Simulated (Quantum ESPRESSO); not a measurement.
# AlGa3P4 (ordered alloy, x = 0.75, cubic ordering, run in its primitive cell, cell built by hand): band edges, effective masses and transport

Aim: where do the bands of AlGa3P4 (ordered alloy, x = 0.75, cubic ordering, run in its primitive cell, cell built by hand) have their extrema, how heavy are electrons and holes, and what Seebeck coefficient follows?

Method: DFT PBEsol, scalar-relativistic, plane waves, GBRV ultrasoft pseudopotentials, in Quantum ESPRESSO 7.5.

The structure was built from a prototype and need not be the compound's stable phase.

## Step 1: Set-up

The structure is cubic, space group P-43m (No. 215). Conventional cell: a = 5.454 Å, b = 5.454 Å, c = 5.454 Å, α = 90.00°, β = 90.00°, γ = 90.00°. Ga has 4 P at 2.36 Å nearest. Nearest to Al lie 4 P at 2.36 Å. Nearest to P lie 3 Ga at 2.36 Å and 1 Al at 2.36 Å. Farther neighbours are not listed.

## Step 2: A first look on a coarse mesh

A coarse mesh with broad smearing shows cheaply whether there is a gap and how far the cell is from rest. The later settings follow from it.

Input file probe.in:

```
&CONTROL
  calculation = 'scf'
  prefix      = 'x'
  outdir      = './tmp'
  pseudo_dir  = './pseudo'
  tprnfor     = .true.
  tstress     = .true.
  verbosity   = 'high'
/
&SYSTEM
  ibrav       = 0
  nat         = 8
  ntyp        = 3
  ecutwfc     = 45.0
  ecutrho     = 270.0
  occupations = 'smearing'
  smearing    = 'gaussian'
  degauss     = 0.01
/
&ELECTRONS
  conv_thr         = 1.0d-07
  mixing_beta      = 0.7
  electron_maxstep = 100
/
ATOMIC_SPECIES
 Ga     69.7230  Ga.upf
 Al     26.9815  Al.upf
 P      30.9738  P.upf
CELL_PARAMETERS angstrom
     5.454000000    0.000000000    0.000000000
     0.000000000    5.454000000    0.000000000
     0.000000000    0.000000000    5.454000000
ATOMIC_POSITIONS crystal
 Ga     0.000000000   0.000000000   0.500000000
 Ga     0.000000000   0.500000000   0.000000000
 Ga     0.500000000   0.000000000   0.000000000
 Al     0.500000000   0.500000000   0.500000000
 P      0.250000000   0.250000000   0.750000000
 P      0.250000000   0.750000000   0.250000000
 P      0.750000000   0.250000000   0.250000000
 P      0.750000000   0.750000000   0.750000000
K_POINTS automatic
 4 4 4 0 0 0
```

Run with:

```console
OMP_NUM_THREADS=1 mpirun -n 4 pw.x -nk 4 -in probe.in > probe.out
```

The log of the run:

```text
Program PWSCF v.7.5

     This program is part of the open-source Quantum ESPRESSO suite
     for quantum simulation of materials; please cite
         "P. Giannozzi et al., J. Phys.:Condens. Matter 21 395502 (2009);
         "P. Giannozzi et al., J. Phys.:Condens. Matter 29 465901 (2017);
         "P. Giannozzi et al., J. Chem. Phys. 152 154105 (2020);
     in publications or presentations arising from this work. More details at

     Message from routine setup:
     using ibrav=0 with symmetry is DISCOURAGED, use correct ibrav instead

     G-vector sticks info
     --------------------
     sticks:   dense  smooth     PW     G-vecs:    dense   smooth      PW
     Sum        2285    1517    437                82057    44473    6979

     Using Slab Decomposition

     bravais-lattice index     =            0
     lattice parameter (alat)  =      10.3066  a.u.
     unit-cell volume          =    1094.8182 (a.u.)^3
     number of atoms/cell      =            8
     number of atomic types    =            3
     number of electrons       =        80.00
     number of Kohn-Sham states=           48
     kinetic-energy cutoff     =      45.0000  Ry
     charge density cutoff     =     270.0000  Ry
     scf convergence threshold =      1.0E-07
     mixing beta               =       0.7000
     number of iterations used =            8  plain     mixing
     Exchange-correlation= SLA  PW   PSX  PSC
                           (   1   4  10   8   0   0   0)

     celldm(1)=  10.306566  celldm(2)=   0.000000  celldm(3)=   0.000000
     celldm(4)=   0.000000  celldm(5)=   0.000000  celldm(6)=   0.000000

     crystal axes: (cart. coord. in units of alat)
               a(1) = (   1.000000   0.000000   0.000000 )
               a(2) = (   0.000000   1.000000   0.000000 )
               a(3) = (   0.000000   0.000000   1.000000 )

     reciprocal axes: (cart. coord. in units 2 pi/alat)
               b(1) = (  1.000000  0.000000  0.000000 )
               b(2) = (  0.000000  1.000000  0.000000 )
               b(3) = (  0.000000  0.000000  1.000000 )

     PseudoPot. # 1 for Ga read from file:
     ./pseudo/Ga.upf
     Pseudo is Ultrasoft + core correction, Zval = 19.0
     Using radial grid of  871 points,  6 beta functions with:
                l(1) =   0
                l(2) =   0
                l(3) =   1
                l(4) =   1
                l(5) =   2
                l(6) =   2
     Q(r) pseudized with  8 coefficients,  rinner =    1.250   1.250   1.250
                                                       1.250   1.250

     PseudoPot. # 2 for Al read from file:
     ./pseudo/Al.upf
     Pseudo is Ultrasoft + core correction, Zval =  3.0
     Using radial grid of  893 points,  3 beta functions with:
                l(1) =   0
                l(2) =   1
                l(3) =   2
     Q(r) pseudized with  8 coefficients,  rinner =    0.900   0.900   0.900
                                                       0.900   0.900

     PseudoPot. # 3 for P  read from file:
     ./pseudo/P.upf
     Pseudo is Ultrasoft + core correction, Zval =  5.0
     Using radial grid of  903 points,  6 beta functions with:
                l(1) =   0
                l(2) =   0
                l(3) =   1
                l(4) =   1
                l(5) =   2
                l(6) =   2
     Q(r) pseudized with  8 coefficients,  rinner =    1.300   1.300   1.300
                                                       1.300   1.300

     atomic species   valence    mass     pseudopotential
     Ga               19.00    69.72300     Ga( 1.00)
     Al                3.00    26.98150     Al( 1.00)
     P                 5.00    30.97380     P ( 1.00)

     24 Sym. Ops. (no inversion) found

                                    s                        frac. trans.

      isym =  1     identity

 cryst.   s( 1) = (     1          0          0      )
                  (     0          1          0      )
                  (     0          0          1      )

 cart.    s( 1) = (  1.0000000  0.0000000  0.0000000 )
                  (  0.0000000  1.0000000  0.0000000 )
                  (  0.0000000  0.0000000  1.0000000 )

      isym =  2     180 deg rotation - cart. axis [0,0,1]

 cryst.   s( 2) = (    -1          0          0      )
                  (     0         -1          0      )
                  (     0          0          1      )

 cart.    s( 2) = ( -1.0000000  0.0000000  0.0000000 )
                  (  0.0000000 -1.0000000  0.0000000 )
                  (  0.0000000  0.0000000  1.0000000 )

      isym =  3     180 deg rotation - cart. axis [0,1,0]

 cryst.   s( 3) = (    -1          0          0      )
                  (     0          1          0      )
                  (     0          0         -1      )

 cart.    s( 3) = ( -1.0000000  0.0000000  0.0000000 )
                  (  0.0000000  1.0000000  0.0000000 )
                  (  0.0000000  0.0000000 -1.0000000 )

      isym =  4     180 deg rotation - cart. axis [1,0,0]

 cryst.   s( 4) = (     1          0          0      )
                  (     0         -1          0      )
                  (     0          0         -1      )

 cart.    s( 4) = (  1.0000000  0.0000000  0.0000000 )
                  (  0.0000000 -1.0000000  0.0000000 )
                  (  0.0000000  0.0000000 -1.0000000 )

      isym =  5     120 deg rotation - cart. axis [-1,-1,-1]

 cryst.   s( 5) = (     0          0          1      )
[...]
cart.    s( 5) = (  0.0000000  1.0000000  0.0000000 )
[...]
isym =  6     120 deg rotation - cart. axis [-1,1,1]

 cryst.   s( 6) = (     0          0         -1      )
[...]
cart.    s( 6) = (  0.0000000 -1.0000000  0.0000000 )
[...]
isym =  7     120 deg rotation - cart. axis [1,1,-1]

 cryst.   s( 7) = (     0          0         -1      )
[...]
cart.    s( 7) = (  0.0000000  1.0000000  0.0000000 )
[...]
isym =  8     120 deg rotation - cart. axis [1,-1,1]

 cryst.   s( 8) = (     0          0          1      )
[...]
cart.    s( 8) = (  0.0000000 -1.0000000  0.0000000 )
[...]
isym =  9     120 deg rotation - cart. axis [1,1,1]

 cryst.   s( 9) = (     0          1          0      )
[...]
cart.    s( 9) = (  0.0000000  0.0000000  1.0000000 )
[...]
isym = 10     120 deg rotation - cart. axis [-1,1,-1]

 cryst.   s(10) = (     0         -1          0      )
[...]
1.0000   1.0000   1.0000   1.0000   1.0000   1.0000   1.0000   1.0000
     1.0000   1.0000   1.0000   1.0000   1.0000   1.0000   1.0000   1.0000
     1.0000   1.0000   1.0000   1.0000   1.0000   1.0000   1.0000   1.0000
     0.0000   0.0000   0.0000   0.0000   0.0000   0.0000   0.0000   0.0000

          k = 0.0000 0.0000 0.2500 (  5606 PWs)   bands (ev):

   -86.8026 -86.8025 -86.8025 -86.8025 -86.8023 -86.8023 -86.8011 -86.8010
   -86.8010  -7.5163  -7.5158  -7.5158  -7.4313  -7.4171  -7.4171  -7.3871
    -7.3871  -7.3767  -7.3694  -7.3606  -7.3551  -7.3346  -7.3294  -7.3248
    -5.0686  -3.2263  -2.4330  -2.4330   0.3582   0.7692   1.6904   3.8347
[...]
occupation numbers
[...]
k = 0.0000 0.0000-0.5000 (  5542 PWs)   bands (ev):

[...]
occupation numbers
[...]
k = 0.0000 0.2500 0.2500 (  5542 PWs)   bands (ev):

[...]
occupation numbers
[...]
k = 0.0000 0.2500-0.5000 (  5566 PWs)   bands (ev):

[...]
occupation numbers
[...]
k = 0.0000-0.5000-0.5000 (  5552 PWs)   bands (ev):

[...]
occupation numbers
[...]
k = 0.2500 0.2500 0.2500 (  5590 PWs)   bands (ev):

[...]
occupation numbers
[...]
k = 0.2500 0.2500-0.5000 (  5610 PWs)   bands (ev):

[...]
occupation numbers
[...]
k = 0.2500-0.5000-0.5000 (  5628 PWs)   bands (ev):

[...]
occupation numbers
[...]
k =-0.5000-0.5000-0.5000 (  5616 PWs)   bands (ev):

[...]
5.8789   5.8789   5.8789   5.9126   5.9126   5.9609   5.9609   5.9609
     8.5790   8.5790   8.5790   9.5648  11.3564  11.3564  11.6944  11.6945

     occupation numbers
     1.0000   1.0000   1.0000   1.0000   1.0000   1.0000   1.0000   1.0000
     1.0000   1.0000   1.0000   1.0000   1.0000   1.0000   1.0000   1.0000
     1.0000   1.0000   1.0000   1.0000   1.0000   1.0000   1.0000   1.0000
     1.0000   1.0000   1.0000   1.0000   1.0000   1.0000   1.0000   1.0000
     1.0000   1.0000   1.0000   1.0000   1.0000   1.0000   1.0000   1.0000
     0.0000   0.0000   0.0000   0.0000   0.0000   0.0000   0.0000   0.0000

     the Fermi energy is     7.8171 ev

!    total energy              =   -1313.81856575 Ry
     estimated scf accuracy    <       0.00000002 Ry
     smearing contrib. (-TS)   =      -0.00000000 Ry
     internal energy E=F+TS    =   -1313.81856575 Ry

     The total energy is F=E-TS. E is the sum of the following terms:
     one-electron contribution =   -1271.23678372 Ry
     hartree contribution      =     662.79879524 Ry
     xc contribution           =    -171.84297737 Ry
     ewald contribution        =    -533.53759990 Ry

     convergence has been achieved in  10 iterations

     Forces acting on atoms (cartesian axes, Ry/au):

     atom    1 type  1   force =     0.00000000    0.00000000    0.00000000
     atom    2 type  1   force =     0.00000000    0.00000000    0.00000000
     atom    3 type  1   force =     0.00000000    0.00000000    0.00000000
     atom    4 type  2   force =     0.00000000    0.00000000    0.00000000
     atom    5 type  3   force =    -0.00035536   -0.00035536    0.00035536
     atom    6 type  3   force =    -0.00035536    0.00035536   -0.00035536
     atom    7 type  3   force =     0.00035536   -0.00035536   -0.00035536
     atom    8 type  3   force =     0.00035536    0.00035536    0.00035536
     The non-local contrib.  to forces
     atom    1 type  1   force =     0.00000000    0.00000000    0.00000000
     atom    2 type  1   force =     0.00000000    0.00000000    0.00000000
     atom    3 type  1   force =     0.00000000    0.00000000    0.00000000
     atom    4 type  2   force =     0.00000000    0.00000000    0.00000000
     atom    5 type  3   force =    -0.02873351   -0.02873351    0.02873351
     atom    6 type  3   force =    -0.02873351    0.02873351   -0.02873351
     atom    7 type  3   force =     0.02873351   -0.02873351   -0.02873351
     atom    8 type  3   force =     0.02873351    0.02873351    0.02873351
     The ionic contribution  to forces
[...]
The local contribution  to forces
[...]
The core correction contribution to forces
[...]
The Hubbard contrib.    to forces
[...]
The SCF correction term to forces
     atom    1 type  1   force =     0.00000000    0.00000000   -0.00000000
     atom    2 type  1   force =    -0.00000000    0.00000000   -0.00000000
     atom    3 type  1   force =    -0.00000000   -0.00000000    0.00000000
     atom    4 type  2   force =     0.00000000    0.00000000   -0.00000000
     atom    5 type  3   force =    -0.00000189   -0.00000189    0.00000189
     atom    6 type  3   force =    -0.00000189    0.00000189   -0.00000189
     atom    7 type  3   force =     0.00000189   -0.00000189   -0.00000189
     atom    8 type  3   force =     0.00000189    0.00000189    0.00000189

     Total force =     0.001231     Total SCF correction =     0.000007

     Computing stress (Cartesian axis) and pressure

          total   stress  (Ry/bohr**3)                   (kbar)     P=       -7.99
  -0.00005434   0.00000000   0.00000000           -7.99        0.00        0.00
   0.00000000  -0.00005434   0.00000000            0.00       -7.99        0.00
   0.00000000   0.00000000  -0.00005434            0.00        0.00       -7.99

     kinetic stress (kbar)   8057.58      0.00      0.00
                                0.00   8057.58      0.00
                                0.00      0.00   8057.58

     local   stress (kbar) -13005.36     -0.00      0.00
                               -0.00 -13005.36      0.00
                                0.00      0.00 -13005.36

     nonloc. stress (kbar)   5343.09      0.00      0.00
                                0.00   5343.09      0.00
                                0.00      0.00   5343.09

     hartree stress (kbar)  29685.62      0.00     -0.00
                                0.00  29685.62      0.00
                               -0.00      0.00  29685.62

     exc-cor stress (kbar)  -1341.86      0.00     -0.00
                                0.00  -1341.86      0.00
                               -0.00      0.00  -1341.86

     corecor stress (kbar)  -4850.83      0.00     -0.00
                                0.00  -4850.83      0.00
                               -0.00      0.00  -4850.83

     ewald   stress (kbar) -23896.23     -0.00     -0.00
                               -0.00 -23896.23     -0.00
                               -0.00     -0.00 -23896.23

     hubbard stress (kbar)      0.00      0.00      0.00
                                0.00      0.00      0.00
                                0.00      0.00      0.00

     DFT-D   stress (kbar)      0.00      0.00      0.00
[...]
XDM     stress (kbar)      0.00      0.00      0.00
[...]
dft-nl  stress (kbar)      0.00      0.00      0.00
                                0.00      0.00      0.00
                                0.00      0.00      0.00

     TS-vdW  stress (kbar)      0.00      0.00      0.00
                                0.00      0.00      0.00
                                0.00      0.00      0.00

     MDB     stress (kbar)      0.00      0.00      0.00
                                0.00      0.00      0.00
                                0.00      0.00      0.00

     3D-RISM stress (kbar)      0.00      0.00      0.00
                                0.00      0.00      0.00
                                0.00      0.00      0.00

     Writing all to output data dir ./tmp/x.save/ :
     XML data file, charge density, pseudopotentials, collected wavefunctions

   JOB DONE.
```

The job ended after 16 s (4 MPI ranks of Intel Xeon 6975P-C (Granite Rapids), shared host; peak memory 0.19 GiB).

A gap read on the k-mesh alone can miss the band edges.

Numbers from this step:

- free energy: -17875.4122 eV
- energy per atom: -2234.4265 eV
- volume per atom: 20.28 Å³
- pressure: -0.799 GPa
- gap on the ground-state mesh: 1.528 eV

The cell starts near rest (-0.8 GPa), and the mesh shows a gap of 1.53 eV.

[end of part 1 of 8]

[Launcher and loader lines and one remark on files are left out of these logs.]

[Logs are printed without paths, hosts, clocks, repeated set-up lines and the standing remarks that a program may print on its own settings, such as how far it seeks lower states.]

[Hosts, paths, dates, database ids (printed as entryN), source tags and the programs' standing remarks are cut or masked in the printed files.]
